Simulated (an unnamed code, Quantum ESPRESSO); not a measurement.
# Tuning the work function of W(110), part 7 of 9

Aim: how a monolayer of each of several elements shifts the work function of W(110).

Quantum ESPRESSO 7.5; plane-wave DFT, PBE, GBRV ultrasoft pseudopotentials; geometry by the unnamed code with PAW datasets.

So far. Step 9 (SCF with pw.x, Ge overlayer): The covered face stands at 4.70 eV against 4.84 eV when clean. Step 9 (SCF with pw.x, Ge overlayer): Inside the slab this potential holds the local part of the pseudopotentials, which can be repulsive at the nuclei; only its value in the vacuum has a meaning of its own.

### 10. Projections on atomic orbitals, Ge overlayer

Input file Ge.pdos.in:

```
&projwfc
  prefix = 'Ge.esm'
  outdir = './out'
  filpdos = 'Ge.pdos'
  Emin = -12.813
  Emax = -0.813
  DeltaE = 0.1
  ngauss = 0
  degauss = 0.01
/
```

On the command line:

```sh
$ OMP_NUM_THREADS=1 mpirun -n 4 projwfc.x -in Ge.pdos.in > Ge.pdos.out
```

Numbers of over 12 decimals in the logs are rounded to 6 here.

What it wrote:

```text
[banner, memory and clock lines left out]
Program PROJWFC v.7.5 starts

          URL

     ./out/Ge.esm.save/

     IMPORTANT: XC functional enforced from input :
     Exchange-correlation= PBE
                           (   1   4   3   4   0   0   0)
     Any further DFT definition will be discarded
     Please, verify this is what you really want

     negative rho (up, down):  3.393E-01 0.000E+00

     Gaussian broadening (read from input): ngauss,degauss=   0    0.010000

     Calling projwave ....
     one sub-group per band group will be used

     linear algebra parallelized on   4 procs

  Problem Sizes
  natomwfc =           74
  nx       =           37
  nbnd     =           50
  nkstot   =           31
  npwx     =         1482
  nkb      =          148

     Atomic states used for projection
     (read from pseudopotential files):

     state #   1: atom   1 (W  ), wfc  1 (l=0 m= 1)
     state #   2: atom   1 (W  ), wfc  2 (l=1 m= 1)
     state #   3: atom   1 (W  ), wfc  2 (l=1 m= 2)
     state #   4: atom   1 (W  ), wfc  2 (l=1 m= 3)
     state #   5: atom   1 (W  ), wfc  3 (l=2 m= 1)
     state #   6: atom   1 (W  ), wfc  3 (l=2 m= 2)
     state #   7: atom   1 (W  ), wfc  3 (l=2 m= 3)
     state #   8: atom   1 (W  ), wfc  3 (l=2 m= 4)
     state #   9: atom   1 (W  ), wfc  3 (l=2 m= 5)
     state #  10: atom   1 (W  ), wfc  4 (l=0 m= 1)
     state #  11: atom   1 (W  ), wfc  5 (l=1 m= 1)
     state #  12: atom   1 (W  ), wfc  5 (l=1 m= 2)
     state #  13: atom   1 (W  ), wfc  5 (l=1 m= 3)
     state #  14: atom   2 (W  ), wfc  1 (l=0 m= 1)
     state #  15: atom   2 (W  ), wfc  2 (l=1 m= 1)
     state #  16: atom   2 (W  ), wfc  2 (l=1 m= 2)
     state #  17: atom   2 (W  ), wfc  2 (l=1 m= 3)
     state #  18: atom   2 (W  ), wfc  3 (l=2 m= 1)
     state #  19: atom   2 (W  ), wfc  3 (l=2 m= 2)
     state #  20: atom   2 (W  ), wfc  3 (l=2 m= 3)
     state #  21: atom   2 (W  ), wfc  3 (l=2 m= 4)
     state #  22: atom   2 (W  ), wfc  3 (l=2 m= 5)
     state #  23: atom   2 (W  ), wfc  4 (l=0 m= 1)
     state #  24: atom   2 (W  ), wfc  5 (l=1 m= 1)
     state #  25: atom   2 (W  ), wfc  5 (l=1 m= 2)
     state #  26: atom   2 (W  ), wfc  5 (l=1 m= 3)
     state #  27: atom   3 (W  ), wfc  1 (l=0 m= 1)
     state #  28: atom   3 (W  ), wfc  2 (l=1 m= 1)
     state #  29: atom   3 (W  ), wfc  2 (l=1 m= 2)
     state #  30: atom   3 (W  ), wfc  2 (l=1 m= 3)
     state #  31: atom   3 (W  ), wfc  3 (l=2 m= 1)
     state #  32: atom   3 (W  ), wfc  3 (l=2 m= 2)
     state #  33: atom   3 (W  ), wfc  3 (l=2 m= 3)
     state #  34: atom   3 (W  ), wfc  3 (l=2 m= 4)
     state #  35: atom   3 (W  ), wfc  3 (l=2 m= 5)
     state #  36: atom   3 (W  ), wfc  4 (l=0 m= 1)
     state #  37: atom   3 (W  ), wfc  5 (l=1 m= 1)
     state #  38: atom   3 (W  ), wfc  5 (l=1 m= 2)
     state #  39: atom   3 (W  ), wfc  5 (l=1 m= 3)
     state #  40: atom   4 (W  ), wfc  1 (l=0 m= 1)
     state #  41: atom   4 (W  ), wfc  2 (l=1 m= 1)
     state #  42: atom   4 (W  ), wfc  2 (l=1 m= 2)
     state #  43: atom   4 (W  ), wfc  2 (l=1 m= 3)
     state #  44: atom   4 (W  ), wfc  3 (l=2 m= 1)
     state #  45: atom   4 (W  ), wfc  3 (l=2 m= 2)
     state #  46: atom   4 (W  ), wfc  3 (l=2 m= 3)
     state #  47: atom   4 (W  ), wfc  3 (l=2 m= 4)
     state #  48: atom   4 (W  ), wfc  3 (l=2 m= 5)
     state #  49: atom   4 (W  ), wfc  4 (l=0 m= 1)
     state #  50: atom   4 (W  ), wfc  5 (l=1 m= 1)
     state #  51: atom   4 (W  ), wfc  5 (l=1 m= 2)
     state #  52: atom   4 (W  ), wfc  5 (l=1 m= 3)
     state #  53: atom   5 (W  ), wfc  1 (l=0 m= 1)
     state #  54: atom   5 (W  ), wfc  2 (l=1 m= 1)
     state #  55: atom   5 (W  ), wfc  2 (l=1 m= 2)
     state #  56: atom   5 (W  ), wfc  2 (l=1 m= 3)
     state #  57: atom   5 (W  ), wfc  3 (l=2 m= 1)
     state #  58: atom   5 (W  ), wfc  3 (l=2 m= 2)
     state #  59: atom   5 (W  ), wfc  3 (l=2 m= 3)
     state #  60: atom   5 (W  ), wfc  3 (l=2 m= 4)
     state #  61: atom   5 (W  ), wfc  3 (l=2 m= 5)
     state #  62: atom   5 (W  ), wfc  4 (l=0 m= 1)
     state #  63: atom   5 (W  ), wfc  5 (l=1 m= 1)
     state #  64: atom   5 (W  ), wfc  5 (l=1 m= 2)
     state #  65: atom   5 (W  ), wfc  5 (l=1 m= 3)
     state #  66: atom   6 (Ge ), wfc  1 (l=2 m= 1)
     state #  67: atom   6 (Ge ), wfc  1 (l=2 m= 2)
     state #  68: atom   6 (Ge ), wfc  1 (l=2 m= 3)
     state #  69: atom   6 (Ge ), wfc  1 (l=2 m= 4)
     state #  70: atom   6 (Ge ), wfc  1 (l=2 m= 5)
     state #  71: atom   6 (Ge ), wfc  2 (l=0 m= 1)
     state #  72: atom   6 (Ge ), wfc  3 (l=1 m= 1)
     state #  73: atom   6 (Ge ), wfc  3 (l=1 m= 2)
     state #  74: atom   6 (Ge ), wfc  3 (l=1 m= 3)

[... projections of each state ...]
Lowdin Charges:

     Atom #   1: total charge =  13.9808, s =  2.4058,
     Atom #   1: total charge =  13.9808, p =  6.9452, pz=  2.2543, px=  2.3492, py=  2.3417,
     Atom #   1: total charge =  13.9808, d =  4.6298, dz2=  0.8456, dxz=  0.8168, dyz=  0.9996, dx2-y2=  0.8492, dxy=  1.1186,
     Atom #   2: total charge =  13.9905, s =  2.3004,
     Atom #   2: total charge =  13.9905, p =  7.0389, pz=  2.3563, px=  2.3345, py=  2.3480,
     Atom #   2: total charge =  13.9905, d =  4.6513, dz2=  0.9865, dxz=  0.7510, dyz=  1.0547, dx2-y2=  0.8133, dxy=  1.0457,
     Atom #   3: total charge =  13.9975, s =  2.2980,
     Atom #   3: total charge =  13.9975, p =  7.0387, pz=  2.3499, px=  2.3433, py=  2.3456,
     Atom #   3: total charge =  13.9975, d =  4.6608, dz2=  0.9844, dxz=  0.7468, dyz=  1.0719, dx2-y2=  0.8260, dxy=  1.0316,
     Atom #   4: total charge =  13.9920, s =  2.2988,
     Atom #   4: total charge =  13.9920, p =  7.0598, pz=  2.3614, px=  2.3444, py=  2.3540,
     Atom #   4: total charge =  13.9920, d =  4.6335, dz2=  0.9852, dxz=  0.7382, dyz=  1.0522, dx2-y2=  0.8213, dxy=  1.0366,
     Atom #   5: total charge =  14.2124, s =  2.3447,
     Atom #   5: total charge =  14.2124, p =  7.1088, pz=  2.3617, px=  2.3662, py=  2.3809,
     Atom #   5: total charge =  14.2124, d =  4.7589, dz2=  1.0920, dxz=  0.7387, dyz=  1.0215, dx2-y2=  0.8216, dxy=  1.0851,
     Atom #   6: total charge =  13.7284, s =  1.4729,
     Atom #   6: total charge =  13.7284, p =  2.2580, pz=  0.8841, px=  0.6586, py=  0.7153,
     Atom #   6: total charge =  13.7284, d =  9.9975, dz2=  1.9996, dxz=  1.9997, dyz=  1.9993, dx2-y2=  1.9996, dxy=  1.9993,
     Spilling Parameter:   0.0012

Note: The following floating-point exceptions are signalling: IEEE_DIVIDE_BY_ZERO IEEE_UNDERFLOW_FLAG
Note: The following floating-point exceptions are signalling: IEEE_DIVIDE_BY_ZERO IEEE_UNDERFLOW_FLAG
Note: The following floating-point exceptions are signalling: IEEE_DIVIDE_BY_ZERO IEEE_UNDERFLOW_FLAG
Note: The following floating-point exceptions are signalling: IEEE_DIVIDE_BY_ZERO IEEE_UNDERFLOW_FLAG
```

This step gave:

* spilling of the projection: 0.0012

Projected DOS an atom over height of the atomic layer and energy from the Fermi level. Columns are the atomic layers from the bottom up.

Ten even steps from '0' (0.05 states/eV) to '9' (1.77 states/eV), each cell a mean:
```
545551
543441
534430
822120
401121
512243
944453
867661
566671
777794
798983
378651
122221
564531
354530
255530
144320
123320
011110
001000
000001
000001
```
Columns: height of the atomic layer (Å) from -5.61 to 5.61; rows upwards: energy from the Fermi level (eV) from -8.00 to 1.40.

The atomic orbitals miss 0.1 % of the occupied states; for empty states the projections can miss much more.

### 11. Relaxation with the unnamed code, Sn overlayer

Level of this step: plane-wave DFT, PBE, unnamed-code PAW (unnamed code).

System of this step: W(110), 5 layers, one monolayer of Sn on longbridge sites. The cell holds 6 atoms: 5 W and 1 Sn. Its edges and angles: a = 2.737 Å, b = 2.737 Å, c = 27.938 Å, α = 90.0°, β = 90.0°, γ = 70.5°. It derives from W. Vacuum lies along c.

Input file input.yaml:

```yaml
crystal:
  lattice:
    - [2.2344574285, -1.58, 0.0]
    - [2.2344574285, 1.58, 0.0]
    - [0.0, 0.0, 27.9378297142]
  atoms:
    - { symbol: W, position: [0.0, 0.0, 0.2970882164] }
    - { symbol: W, position: [0.5, 0.5, 0.3770678516] }
    - { symbol: W, position: [0.0, 0.0, 0.4570474868] }
    - { symbol: W, position: [0.5, 0.5, 0.537027122] }
    - { symbol: W, position: [0.0, 0.0, 0.6170067572] }
    - { symbol: Sn, position: [0.5, 0.5, 0.708709367] }
kpoints:
  mp_grid: { grid: [10, 10, 1] }
hamiltonian:
  xc: pbe
scf:
  occupations: { method: fermi_dirac, width: 0.1 }
  convergence: { dr2_threshold: 1.0e-08 }
efield:
  axis: 3
  dipole_correction: true
  ramp_position: 0.97
  ramp_width: 0.04
relax:
  f_tol: 0.01
  constraints: [{ sites: [0, 1, 2] }]
output:
  write_potential: true
  write_density: true
  volumetric_format: npy
```

On the command line:

```sh
$ dft run input.yaml --threads 4 --pin off --max-ram 8192MiB --backend cpu --events-out ev --progress --plain --runs-dir out
```

What it wrote:

```text
[...]
Crystal: 6 atoms, lattice volume = 197.266 Å³
Basis set: ecut = 420 eV, 3911 PW (Γ), exchange–correlation on 40×40×384 points (8 copies of the dense FFT grid, shifted against one another)
Bands: 51, of which v1, the nominal top of the filled ones, is band 42 counted from 1 (41 counted from 0)
Symmetry: 4 space group operations
[...]
F+E_penalty+E_count = -57945.64060068 eV   max|allowed force component| = 3.676e-4 eV/Å
  atoms:
    - { symbol: W, position: [0.0, 0.0, 0.2970882164] }
    - { symbol: W, position: [0.5, 0.5, 0.3770678516] }
    - { symbol: W, position: [0.0, 0.0, 0.457047] }
    - { symbol: W, position: [0.5, 0.5, 0.537903] }
    - { symbol: W, position: [0, 0, 0.618573] }
    - { symbol: Sn, position: [0.5, 0.5, 0.708197] }
[key lines of the parts left out:]
SCF converged after 5 iterations
Free energy (F): -57945.640601 eV
Fermi energy:    8.548761 eV
Dipole field:    D = 0.034287 V/Å  (p = 0.037378 e·Å, saw-weighted, corrected)
Work function:   Φ+ = 3.9617 eV   Φ− = 4.9196 eV
```

Elapsed: 36 s, on 4 threads; peak memory 0.64 GiB.

The steps of the relaxation:

```csv
step,energy less that of the first step (eV),largest force component (eV/Å)
1,0.0000,0.4108
2,0.2930,2.5933
3,-0.0074,0.2315
4,-0.0122,0.0119
5,-0.0122,0.0004
```

Relaxation step 2 was tried and not accepted.

Forces are held to the 4 operations that the run works with; a distortion that breaks them can't arise in this run.

The atoms that moved most (Å):

```csv
atom,dx,dy,dz,length
W5,0.000,0.000,0.044,0.044
W4,0.000,0.000,0.024,0.024
Sn6,0.000,0.000,-0.014,0.014
```

The relaxed structure:

```xyz
6
Lattice="2.2345 -1.5800 0.0000 2.2345 1.5800 0.0000 0.0000 0.0000 27.9378" Properties=species:S:1:pos:R:3
W     0.0000    0.0000    8.3000
W     2.2345    0.0000   10.5345
W     0.0000    0.0000   12.7689
W     2.2345    0.0000   15.0278
W     0.0000    0.0000   17.2816
Sn    2.2345    0.0000   19.7855
```

The relaxation lowers the energy by 2 meV an atom. Held were the atoms numbered 1, 2 and 3; the forces quoted are those on the free ones.

Numbers from this step:

```
free energy                     : -57945.6406 eV
energy at zero smearing         : -57945.5827 eV
smearing term TS                : 0.1158 eV
Fermi energy                    : 8.549 eV
work function of the upper face : 3.962 eV
work function of the lower face : 4.920 eV
dipole along the normal         : 0.03738 e·Å
```

### 12. Ground state, Sn overlayer

Level of this step: plane-wave DFT, PBE, GBRV ultrasoft pseudopotentials (Quantum ESPRESSO 7.5).

Input file Sn.esm.in:

```
&control
  prefix = 'Sn.esm'
  outdir = './out'
  pseudo_dir = './pseudo'
  calculation = 'scf'
  tprnfor = .true.
/
&system
  ibrav = 0
  nat = 6
  ntyp = 2
  ecutwfc = 40
  ecutrho = 200
  occupations = 'smearing'
  smearing = 'mv'
  degauss = 0.02
  assume_isolated = 'esm'
  esm_bc = 'bc1'
/
&electrons
  conv_thr = 1e-07
  mixing_beta = 0.4
  electron_maxstep = 120
  mixing_mode = 'local-TF'
/
ATOMIC_SPECIES
  W   183.8400  w_pbe_v1.2.uspp.F.UPF
  Sn  118.7100  sn_pbe_v1.4.uspp.F.UPF
CELL_PARAMETERS angstrom
  2.23445742850000 -1.58000000000000 0.00000000000000
  2.23445742850000 1.58000000000000 0.00000000000000
  0.00000000000000 0.00000000000000 27.93782971420000
ATOMIC_POSITIONS crystal
  W   0.000000000000 0.000000000000 -0.205554461023
  W   0.500000000000 0.500000000000 -0.125574825823
  W   0.000000000000 0.000000000000 -0.045595190623
  W   0.500000000000 0.500000000000 0.035260002067
  W   0.000000000000 0.000000000000 0.115930668507
  Sn  0.500000000000 0.500000000000 0.205554461023
K_POINTS automatic
  10 10 1 0 0 0
```

On the command line:

```sh
$ OMP_NUM_THREADS=1 mpirun -n 4 pw.x -nk 4 -in Sn.esm.in > Sn.esm.out
```

What it wrote:

```text
[banner, memory and clock lines left out]
Program PWSCF v.7.5 starts

          URL

     Message from routine setup:
     using ibrav=0 with symmetry is DISCOURAGED, use correct ibrav instead

     G-vector sticks info

     bravais-lattice index     =            0
     lattice parameter (alat)  =       5.1715  a.u.
     unit-cell volume          =    1331.2157 (a.u.)^3
     number of atoms/cell      =            6
     number of atomic types    =            2
     number of electrons       =        84.00
     number of Kohn-Sham states=           50
     kinetic-energy cutoff     =      40.0000  Ry
     charge density cutoff     =     200.0000  Ry
     scf convergence threshold =      1.0E-07
     mixing beta               =       0.4000
     number of iterations used =            8  local-TF  mixing
     Exchange-correlation=  SLA  PW   PBX  PBC
                           (   1   4   3   4   0   0   0)

     Effective Screening Medium Method
     Boundary Conditions: Vacuum-Slab-Vacuum
     total charge in unit cell        =   0.0000
     grid points for fit at edges     =        4

     celldm(1)=   5.171501  celldm(2)=   0.000000  celldm(3)=   0.000000
     celldm(4)=   0.000000  celldm(5)=   0.000000  celldm(6)=   0.000000

     crystal axes: (cart. coord. in units of alat)
               a(1) = (   0.816497  -0.577350   0.000000 )
               a(2) = (   0.816497   0.577350   0.000000 )
               a(3) = (   0.000000   0.000000  10.208806 )

     reciprocal axes: (cart. coord. in units 2 pi/alat)
               b(1) = (  0.612372 -0.866025  0.000000 )
               b(2) = (  0.612372  0.866025 -0.000000 )
               b(3) = ( -0.000000  0.000000  0.097955 )

     PseudoPot. # 1 for W  read from file:
     ./pseudo/w_pbe_v1.2.uspp.F.UPF
     Pseudo is Ultrasoft + core correction, Zval = 14.0
     Generated by new atomic code, or converted to UPF format
     Using radial grid of  923 points,  8 beta functions with:
                l(1) =   0
                l(2) =   0
                l(3) =   0
                l(4) =   1
                l(5) =   1
                l(6) =   2
                l(7) =   2
                l(8) =   3
     Q(r) pseudized with  6 coefficients,  rinner =    1.350   1.350   1.350
                                                       1.350   1.350   1.350
                                                       1.350

     PseudoPot. # 2 for Sn read from file:
     ./pseudo/sn_pbe_v1.4.uspp.F.UPF
     Pseudo is Ultrasoft + core correction, Zval = 14.0
     Generated by new atomic code, or converted to UPF format
     Using radial grid of  891 points,  6 beta functions with:
                l(1) =   0
                l(2) =   0
                l(3) =   1
                l(4) =   1
                l(5) =   2
                l(6) =   2
[...]
estimated scf accuracy    <      97.26668077 Ry

     iteration #112     ecut=    40.00 Ry     beta= 0.40
     Davidson diagonalization with overlap
     ethr =  5.66E-03,  avg # of iterations =  4.7

     negative rho (up, down):  9.268E-01 0.000E+00

     total energy              =    -957.62369634 Ry
     estimated scf accuracy    <      80.45341071 Ry

     iteration #113     ecut=    40.00 Ry     beta= 0.40
     Davidson diagonalization with overlap
     ethr =  5.66E-03,  avg # of iterations = 13.3

     negative rho (up, down):  1.357E+00 0.000E+00

     total energy              =    -956.16914740 Ry
     estimated scf accuracy    <     201.56261746 Ry

     iteration #114     ecut=    40.00 Ry     beta= 0.40
     Davidson diagonalization with overlap
     ethr =  5.66E-03,  avg # of iterations =  9.7

     negative rho (up, down):  1.488E+00 0.000E+00

     total energy              =    -958.10653384 Ry
     estimated scf accuracy    <      13.67010527 Ry

     iteration #115     ecut=    40.00 Ry     beta= 0.40
     Davidson diagonalization with overlap
     ethr =  5.66E-03,  avg # of iterations =  4.9

     negative rho (up, down):  7.398E-01 0.000E+00

     total energy              =    -957.14938421 Ry
     estimated scf accuracy    <       9.86219821 Ry

     iteration #116     ecut=    40.00 Ry     beta= 0.40
     Davidson diagonalization with overlap
     c_bands:  1 eigenvalues not converged
     ethr =  5.66E-03,  avg # of iterations =  4.7

     negative rho (up, down):  7.214E-01 0.000E+00

     total energy              =    -957.22809961 Ry
     estimated scf accuracy    <      77.88752778 Ry

     iteration #117     ecut=    40.00 Ry     beta= 0.40
     Davidson diagonalization with overlap
     ethr =  5.66E-03,  avg # of iterations =  3.0

     negative rho (up, down):  5.403E-01 0.000E+00

     total energy              =    -957.57204517 Ry
     estimated scf accuracy    <       6.45264545 Ry

     iteration #118     ecut=    40.00 Ry     beta= 0.40
     Davidson diagonalization with overlap
     ethr =  5.66E-03,  avg # of iterations =  1.0

     negative rho (up, down):  7.182E-01 0.000E+00

     total energy              =    -959.50391797 Ry
     estimated scf accuracy    <      59.37391404 Ry

     iteration #119     ecut=    40.00 Ry     beta= 0.40
     Davidson diagonalization with overlap
     ethr =  5.66E-03,  avg # of iterations =  1.2

     negative rho (up, down):  6.084E-01 0.000E+00

     total energy              =    -957.94468313 Ry
     estimated scf accuracy    <     197.34513049 Ry

     iteration #120     ecut=    40.00 Ry     beta= 0.40
     Davidson diagonalization with overlap
     ethr =  5.66E-03,  avg # of iterations =  1.0

     negative rho (up, down):  5.790E-01 0.000E+00

     total energy              =    -957.37913997 Ry
     estimated scf accuracy    <     179.36671955 Ry

     End of self-consistent calculation

     convergence NOT achieved after 120 iterations: stopping

     XML data file, charge density

Note: The following floating-point exceptions are signalling: IEEE_DIVIDE_BY_ZERO IEEE_UNDERFLOW_FLAG
Note: The following floating-point exceptions are signalling: IEEE_DIVIDE_BY_ZERO IEEE_UNDERFLOW_FLAG
Note: The following floating-point exceptions are signalling: IEEE_DIVIDE_BY_ZERO IEEE_UNDERFLOW_FLAG
Note: The following floating-point exceptions are signalling: IEEE_DIVIDE_BY_ZERO IEEE_UNDERFLOW_FLAG
```

The run ended without convergence. The estimated SCF accuracy went from 1.08e+04 Ry in the first cycle kept to 4.76 Ry at best and 179 Ry in the last.

More iterations help only where the error still falls; otherwise the mixing, the start or the set-up has to change.

[end of part 7 of 9]

[Logs are printed without paths, hosts, clocks, repeated set-up lines and the standing remarks that a program may print on its own settings, such as how far it seeks lower states.]

[Hosts, paths, dates, database ids (printed as entryN), source tags and the programs' standing remarks are cut or masked in the printed files.]

[Maps of the electrostatic potential energy from the unnamed code leave out the sawtooth potential of an applied field or a dipole correction, so their vacuum need not be flat; planar profiles and work functions include it.]
